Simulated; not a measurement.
# Simulated STM of Fe monolayer on Hf(0001), started ferromagnetic, part 3 of 4

What would an STM show on Fe monolayer on Hf(0001), started ferromagnetic at several biases?

Plane-wave DFT, PBE, built-in PAW (the session's first sound run).

So far, work function, upper face (eV): step 2 (relaxation) 3.86.

## (3) Band densities for the images (continued)

Level of this step: plane-wave DFT, PBE, built-in PAW; Tersoff-Hamann images.

Table of local density of states 4 A over the top atom by energy, zero at the Fermi level; values in e/(Å³ eV):

| energy (eV) | mean over the cell | over the first top atom | over the second top atom | over Fe (atom 9) | over Hf (atom 7) |
| --- | --- | --- | --- | --- | --- |
| -1.90 | 9.6e-6 | 8.6e-6 | 8.6e-6 | 8.6e-6 | 9.5e-6 |
| -1.70 | 8.8e-6 | 9.0e-6 | 9.0e-6 | 9.0e-6 | 8.4e-6 |
| -1.50 | 2.5e-5 | 2.6e-5 | 2.6e-5 | 2.6e-5 | 2.4e-5 |
| -1.30 | 3.2e-5 | 3.5e-5 | 3.5e-5 | 3.5e-5 | 3.0e-5 |
| -1.10 | 8.2e-6 | 8.3e-6 | 8.3e-6 | 8.3e-6 | 8.1e-6 |
| -0.90 | 1.4e-5 | 1.4e-5 | 1.4e-5 | 1.4e-5 | 1.4e-5 |
| -0.70 | 1.7e-5 | 1.7e-5 | 1.7e-5 | 1.7e-5 | 1.7e-5 |
| -0.50 | 2.6e-5 | 2.5e-5 | 2.5e-5 | 2.5e-5 | 2.5e-5 |
| -0.30 | 4.2e-5 | 4.1e-5 | 4.1e-5 | 4.1e-5 | 4.1e-5 |
| -0.10 | 4.7e-5 | 4.5e-5 | 4.5e-5 | 4.5e-5 | 4.8e-5 |
| -0.03 | 5.7e-5 | 5.6e-5 | 5.6e-5 | 5.6e-5 | 5.8e-5 |
| 0.03 | 3.5e-5 | 2.8e-5 | 2.8e-5 | 2.8e-5 | 4.3e-5 |
| 0.10 | 6.0e-5 | 4.9e-5 | 4.9e-5 | 4.9e-5 | 6.8e-5 |
| 0.30 | 5.3e-5 | 5.4e-5 | 5.4e-5 | 5.4e-5 | 5.3e-5 |
| 0.50 | 8.9e-5 | 9.2e-5 | 9.2e-5 | 9.2e-5 | 8.9e-5 |
| 0.70 | 1.6e-4 | 1.6e-4 | 1.6e-4 | 1.6e-4 | 1.6e-4 |
| 0.90 | 2.6e-4 | 2.7e-4 | 2.7e-4 | 2.7e-4 | 2.6e-4 |
| 1.10 | 2.4e-4 | 2.4e-4 | 2.4e-4 | 2.4e-4 | 2.4e-4 |
| 1.30 | 4.4e-4 | 4.5e-4 | 4.5e-4 | 4.5e-4 | 4.4e-4 |
| 1.50 | 5.9e-4 | 6.0e-4 | 6.0e-4 | 6.0e-4 | 5.8e-4 |
| 1.70 | 4.2e-4 | 4.3e-4 | 4.3e-4 | 4.3e-4 | 4.2e-4 |
| 1.90 | 3.8e-4 | 3.9e-4 | 3.9e-4 | 3.9e-4 | 3.7e-4 |

Spin polarisation of the vacuum states at 4 A against energy, zero at the Fermi level:

| energy (eV) | mean over the cell | over the first top atom | over the second top atom | over Fe (atom 9) | over Hf (atom 7) |
| --- | --- | --- | --- | --- | --- |
| -1.90 | 0.518 | 0.478 | 0.478 | 0.478 | 0.495 |
| -1.70 | 0.841 | 0.847 | 0.847 | 0.847 | 0.821 |
| -1.50 | 0.938 | 0.917 | 0.917 | 0.917 | 0.944 |
| -1.30 | 0.919 | 0.905 | 0.905 | 0.905 | 0.929 |
| -1.10 | -0.608 | -0.701 | -0.700 | -0.701 | -0.568 |
| -0.90 | -0.798 | -0.845 | -0.845 | -0.845 | -0.802 |
| -0.70 | -0.605 | -0.582 | -0.582 | -0.582 | -0.623 |
| -0.50 | -0.315 | -0.233 | -0.234 | -0.233 | -0.335 |
| -0.30 | 0.143 | 0.240 | 0.239 | 0.240 | 0.130 |
| -0.10 | 0.0856 | 0.190 | 0.189 | 0.190 | 0.0291 |
| -0.03 | 0.425 | 0.541 | 0.541 | 0.541 | 0.345 |
| 0.03 | -0.463 | -0.284 | -0.286 | -0.284 | -0.579 |
| 0.10 | -0.406 | -0.247 | -0.248 | -0.247 | -0.491 |
| 0.30 | 0.376 | 0.386 | 0.386 | 0.386 | 0.350 |
| 0.50 | 0.692 | 0.699 | 0.699 | 0.699 | 0.661 |
| 0.70 | -0.904 | -0.912 | -0.912 | -0.912 | -0.908 |
| 0.90 | -0.531 | -0.532 | -0.532 | -0.532 | -0.533 |
| 1.10 | 0.248 | 0.228 | 0.229 | 0.228 | 0.254 |
| 1.30 | -0.0976 | -0.0887 | -0.0888 | -0.0887 | -0.0964 |
| 1.50 | 0.200 | 0.201 | 0.201 | 0.201 | 0.209 |
| 1.70 | -0.527 | -0.525 | -0.525 | -0.525 | -0.498 |
| 1.90 | -0.697 | -0.692 | -0.692 | -0.692 | -0.691 |

States from 0 to 1.2 eV. Table of planar mean of the window's density by height over the top atom:

| height over the top atom (Å) | planar mean of the window's density (e/Å³) |
| --- | --- |
| 1.50 | 0.0123 |
| 1.75 | 0.00827 |
| 2.00 | 0.00547 |
| 2.25 | 0.00361 |
| 2.50 | 0.00237 |
| 2.75 | 0.00155 |
| 3.00 | 0.00101 |
| 3.25 | 6.6e-4 |
| 3.50 | 4.2e-4 |
| 3.75 | 2.7e-4 |
| 4.00 | 1.7e-4 |
| 4.25 | 1.1e-4 |
| 4.50 | 7.0e-5 |
| 4.75 | 4.4e-5 |
| 5.00 | 2.7e-5 |
| 5.25 | 1.7e-5 |
| 5.50 | 1.1e-5 |
| 5.75 | 6.7e-6 |
| 6.00 | 4.2e-6 |
| 6.25 | 2.6e-6 |
| 6.50 | 1.6e-6 |
| 6.75 | 1.0e-6 |
| 7.00 | 6.3e-7 |

Projected DOS per atom over height of the atomic layer and energy from the Fermi level. Layers: Hf2 Hf2 Hf2 Hf2 Fe2 from below.

Ten even steps from '0' (0.10 states/eV) to '9' (4.15 states/eV), each cell a mean:
```
10000
31221
22221
12222
23233
44333
42312
42213
41226
31214
22212
33323
11114
01129
12126
11125
11123
01111
00000
00000
00000
00000
```
Columns: height of the atomic layer (Å) from 8.5 to 18.0 (not evenly spaced); rows upwards: energy from the Fermi level (eV) from -4.97 to 2.94.

Spin density in the ca plane at fractional y = 0.000, with atoms of Hf and Fe within 0.2 Å of it.

Values in e/Å³, 9 rows by 16 columns, each cell a mean:
```
0.0 0.0 0.0 0.0 0.0 0.0 0.0 0.0 0.4 1.2 0.0 0.0 0.0 0.0 0.0 0.0
0.0 0.0 0.0 0.0 0.0 0.0 0.0 0.0 0.0 0.0 0.0 0.0 0.0 0.0 0.0 0.0
0.0 0.0 0.0 0.0 0.0 0.0 0.0 0.0 0.0 0.0 0.0 0.0 0.0 0.0 0.0 0.0
0.0 0.0 0.0 0.0 0.0 0.0 0.0 0.0 0.2 0.7 0.0 0.0 0.0 0.0 0.0 0.0
0.0 0.0 0.0 0.0 0.0 0.0 0.0 0.0 0.9 2.4 0.1 0.0 0.0 0.0 0.0 0.0
0.0 0.0 0.0 0.0 0.0 0.0 0.0 0.0 0.1 0.3 0.0 0.0 0.0 0.0 0.0 0.0
0.0 0.0 0.0 0.0 0.0 0.0 0.0 0.0 0.0 0.0 0.0 0.0 0.0 0.0 0.0 0.0
0.0 0.0 0.0 0.0 0.0 0.0 0.0 0.0 0.0 0.1 0.0 0.0 0.0 0.0 0.0 0.0
0.0 0.0 0.0 0.0 0.0 0.0 0.0 0.0 0.7 2.0 0.1 0.0 0.0 0.0 0.0 0.0
```
Columns run along c (16.0 Å, from fractional 0.34 to 0.94 of the cell), rows up along a (6.4 Å). Atoms in or near the plane, at fractional coordinates: Hf at (0.51, 0.00), Hf at (0.51, 0.50), Fe at (0.67, 0.00), Fe at (0.67, 0.50).

Band density in the ca plane at fractional y = 0.000, with atoms of Hf and Fe within 0.2 Å of it.

Values in units of 1e-2 Å⁻³, 9 rows by 16 columns, each cell a mean:
```
0.3 0.1 0.2 0.2 0.3 0.2 0.2 0.2 1.3 2.8 0.1 0.0 0.0 0.0 0.0 0.0
0.2 0.1 0.1 0.1 0.2 0.2 0.2 0.2 0.2 0.2 0.1 0.0 0.0 0.0 0.0 0.0
0.2 0.1 0.1 0.1 0.2 0.1 0.2 0.2 0.1 0.1 0.1 0.0 0.0 0.0 0.0 0.0
0.3 0.1 0.2 0.2 0.3 0.2 0.2 0.2 0.9 1.6 0.1 0.0 0.0 0.0 0.0 0.0
0.2 0.1 0.2 0.2 0.3 0.3 0.2 0.2 2.2 5.8 0.1 0.0 0.0 0.0 0.0 0.0
0.3 0.1 0.2 0.2 0.3 0.2 0.2 0.2 0.4 0.7 0.1 0.0 0.0 0.0 0.0 0.0
0.2 0.2 0.1 0.1 0.1 0.1 0.1 0.3 0.1 0.1 0.1 0.0 0.0 0.0 0.0 0.0
0.2 0.1 0.1 0.1 0.2 0.2 0.2 0.2 0.3 0.4 0.1 0.0 0.0 0.0 0.0 0.0
0.2 0.1 0.2 0.2 0.3 0.3 0.2 0.2 1.9 4.8 0.1 0.0 0.0 0.0 0.0 0.0
```
Columns run along c (16.0 Å, from fractional 0.34 to 0.94 of the cell), rows up along a (6.4 Å). Atoms in or near the plane, at fractional coordinates: Hf at (0.51, 0.00), Hf at (0.51, 0.50), Fe at (0.67, 0.00), Fe at (0.67, 0.50).

Band density in the ca plane at fractional y = 0.000, with atoms of Hf and Fe within 0.2 Å of it.

Ten steps, logarithmic in the rise over the least value, from '0' (0.0 Å⁻³) to '9' (1.5 Å⁻³), each cell a mean:
```
32111111112222222222211588731000000000000000
21111111111222211122222355421000000000000000
21111111111122111112222222210000000000000000
11111111111111111112211111110000000000000000
11111111111111111112211111110000000000000000
21111111111122111112222222210000000000000000
21111111111222211122222455421000000000000000
32111111112222222222211589731000000000000000
32111111112222222222211599731000000000000000
22111111111222211222212467631000000000000000
21111111111122111112222333321000000000000000
11111111111111111112221111110000000000000000
11111111111111111112211111110000000000000000
11111111111111111112221111110000000000000000
21111111111122111122222333321000000000000000
22111111111222221222212477631000000000000000
32111111112222222222211599731000000000000000
```
Columns run along c (16.0 Å, from fractional 0.34 to 0.94 of the cell), rows up along a (6.4 Å). Atoms in or near the plane, at fractional coordinates: Hf at (0.51, 0.00), Hf at (0.51, 0.50), Fe at (0.67, 0.00), Fe at (0.67, 0.50).

By hand: a state at energy E under a flat barrier decays with κ = 0.512 √(barrier in eV) Å⁻¹. For the window at +0.05 V the mean barrier is 3.84 − (+0.03) = 3.81 eV, so κ = 1.00 Å⁻¹ for states at the zone centre; the fit gives 1.16 Å⁻¹. It is larger, as for states with momentum along the surface, which decay faster.

Over the biases and setpoints the corrugation runs from 0.0048 to 0.38 Å.

## (4) The same run with other settings

A run with a changed input: it repeats the earlier run that gave the images with kpoints.mp_grid.grid from [12, 24, 1] to [3, 6, 1]; its output block differs too.

Input file input.yaml:

```yaml
crystal:
  lattice:
    - [6.4, 0.0, 0.0]
    - [1.6, 2.7712812921, 0.0]
    - [0.0, 0.0, 26.7516288]
  atoms:
    - { symbol: Hf, position: [0.0, 0.0, 0.3177376624] }
    - { symbol: Hf, position: [0.5, 0.0, 0.3177376624] }
    - { symbol: Hf, position: [0.33333333, 0.66666667, 0.4123562002] }
    - { symbol: Hf, position: [0.83333333, 0.66666667, 0.4123562002] }
    - { symbol: Hf, position: [-1.05e-08, 1.05e-08, 0.508389117] }
    - { symbol: Hf, position: [0.4999999895, 1.05e-08, 0.508389117] }
    - { symbol: Hf, position: [0.3333333304, 0.6666666696, 0.604522231] }
    - { symbol: Hf, position: [0.8333333304, 0.6666666696, 0.604522231] }
    - { symbol: Fe, position: [-1.177e-07, 1.177e-07, 0.674680227], spin: 3.0 }
    - { symbol: Fe, position: [0.4999998823, 1.177e-07, 0.674680227], spin: 3.0 }
magnetization:
  spin_polarized: true
kpoints:
  mp_grid: { grid: [3, 6, 1] }
hamiltonian:
  xc: pbe
scf:
  occupations: { method: fermi_dirac, width: 0.05 }
  convergence: { dr2_threshold: 1.0e-09 }
  n_extra_bands: 22
efield:
  axis: 3
  dipole_correction: true
  ramp_position: 0.97
  ramp_width: 0.06
output:
  band_densities: [{ e_range: [-0.4, 0] }, { e_range: [0, 0.4] }]
  write_potential: true
  write_density: true
  volumetric_format: npy
```

Run with:

```console
dft run input.yaml --threads 4 --pin off --max-ram 6144MiB --backend cpu --events-out ev --progress --plain --runs-dir out
```

Numbers of over 12 decimals in the logs are rounded to 6 here.

The program printed:

```text
[...]
Crystal: 10 atoms, lattice volume = 474.472 Å³
Basis set: ecut = 420 eV, 9361 PW (Γ)
Bands: 142, of which v1, the nominal top of the filled ones, is band 120 counted from 1 (119 counted from 0)
Symmetry: 4 space group operations
k-points: 8 of 18 (time reversal used)
[...]
Starting moments: Σ|m| = 6 μB on 2 of 10 sites
[...]
SCF iter   1: F=—  HF=-134729.888475 eV  |F-HF|=—  |Δ(HF+E_count)|=         —  Δρ=1.91e-2 (↑1.54e-2 ↓1.91e-2)  dr2=8.21e1  dr2_m=1.19e-1  M=5.127 μB ∫|m|=6.412 μB  β_m=1.00  ethr=3.10e-3  p=0.000 e·Å  D=1.41e-7 V/Å  ΔV_dip=-0.00 eV  dr2_dipole=1.65e1  V_vac-E_F(+/−)=6.75/6.75 eV  ⟨swp⟩=6.9  Hψ=7636  notcnv=0  defer=9
[...]
SCF iter  26: F=-134726.593186 eV  HF=-134726.593186 eV  |F-HF|=2.91e-11  |Δ(HF+E_count)|=   2.44e-9  Δρ=1.50e-7 (↑1.39e-7 ↓1.50e-7)  dr2=4.81e-11  dr2_m=7.95e-11  M=3.678 μB ∫|m|=7.543 μB  ethr=1.00e-12  p=0.045 e·Å  D=1.71e-2 V/Å  ΔV_dip=-0.46 eV  dr2_dipole=1.93e-13  V_vac-E_F(+/−)=3.88/4.34 eV  ⟨swp⟩=11.6  Hψ=9384  notcnv=0
SCF 1 converged in 26 iterations: F = -134726.593186 eV  dr2 = 4.81e-11
[...]
at 3 of the mixer's solves, the last at iteration 12, it left a direction of its history that read negative out of its fit and stepped the other way along it
[...]
SCF converged after 26 iterations
Magnetization: 3.6780 μB (121.8390 up, 118.1610 down)
Absolute magnetization: 7.5525 μB (∫|ρ↑−ρ↓|, with the PAW one-centre terms)
[...]
Per-site moments (μB) at R_I (Å): [(-0.249186, 1.292666), (-0.249186, 1.292666), (0.00597764, 1.292666), (0.00597764, 1.292666), (0.068279, 1.305306), (0.068279, 1.305306), (-0.189642, 1.086361), (-0.189642, 1.086361), (2.532836, 1.086361), (2.532836, 1.086361)]
Free energy (F): -134726.593186 eV
[...]
Internal energy: -134726.498982 eV  (E = F + TS)
E sigma→0 (E₀):  -134726.546084 eV
Entropy (-TS):   -0.094204 eV (-9.420 meV/atom)
Fermi energy:    6.131755 eV
Dipole field:    D = 0.017084 V/Å  (p = 0.044795 e·Å, saw-weighted, corrected)
Work function:   Φ+ = 3.8809 eV   Φ− = 4.3380 eV
[...]
--- Band table (eV; the first three rows and the last of 16) ---
  k-point 0 ↑: bands = [... 116 lower, 5.0995, 5.2036, 5.8660, 6.1993, 6.5964, 6.6176, 6.6833, 7.2141, ... 18 higher]
  k-point 1 ↑: bands = [... 116 lower, 5.1655, 5.4253, 5.7260, 5.8478, 6.0155, 6.2472, 6.3403, 6.5455, ... 18 higher]
  k-point 2 ↑: bands = [... 116 lower, 5.0263, 5.1655, 5.3752, 5.4253, 5.8478, 5.8823, 6.2472, 6.3366, ... 18 higher]
  k-point 7 ↓: bands = [... 116 lower, 5.7020, 5.7020, 6.1788, 6.1788, 6.4483, 6.4483, 6.8529, 6.8529, ... 18 higher]
--- Band densities, each state counted as filled ---
  window                                       electrons  max residual (eV)  cut levels
  e_range: [-0.4, 0]                 2.166667 + 3.500000             2.0e-6           0
  e_range: [0, 0.4]                  1.722222 + 3.500000             6.1e-6           0
```

Elapsed: 41 s, on 4 threads of Intel Xeon 6975P-C (Granite Rapids), shared host; peak memory 2.3 GiB; 2.6 min of CPU time.

| quantity | this run | earlier run | difference |
| --- | --- | --- | --- |
| work function, upper face (eV) | 3.881 | 3.837 | 0.044 |
| work function, lower face (eV) | 4.338 | 4.381 | -0.043 |
| dipole along the normal (e·Å) | 0.04479 | 0.05341 | -0.0086 |
| total moment (μB) | 3.678 | 4.862 | -1.2 |
| decay constant at -0.4 V (Å⁻¹) | 1.093 | 1.130 | -0.037 |
| corrugation at -0.4 V, setpoint from 3 Å (Å) | 0.02747 | 0.04693 | -0.019 |
| corrugation at -0.4 V, setpoint from 3 Å, polarised tip (Å) | 0.05362 | 0.04709 | 0.0065 |
| decay constant at +0.4 V (Å⁻¹) | 1.117 | 1.027 | 0.090 |
| corrugation at +0.4 V, setpoint from 3 Å (Å) | 0.3109 | 0.1700 | 0.14 |

What moves beyond 0.01 in its unit (for the dipole 0.5 % and 5e-5 e·Å, for corrugations under 0.1 Å a tenth of their size): total moment (-1.18 μB), dipole along the normal (-0.00861 e·Å), corrugation at +0.4 V, setpoint from 3 Å (+0.141 Å), decay constant at +0.4 V (+0.0903 Å⁻¹) and work function, upper face (+0.0444 eV), among others.

The change shows in the results, which are not taken further.

[end of part 3 of 4]

[Logs are printed without paths, hosts, clocks, repeated set-up lines and the standing remarks that a program may print on its own settings, such as how far it seeks lower states.]

[Hosts, paths, dates, database ids (printed as entryN), source tags and the programs' standing remarks are cut or masked in the printed files.]
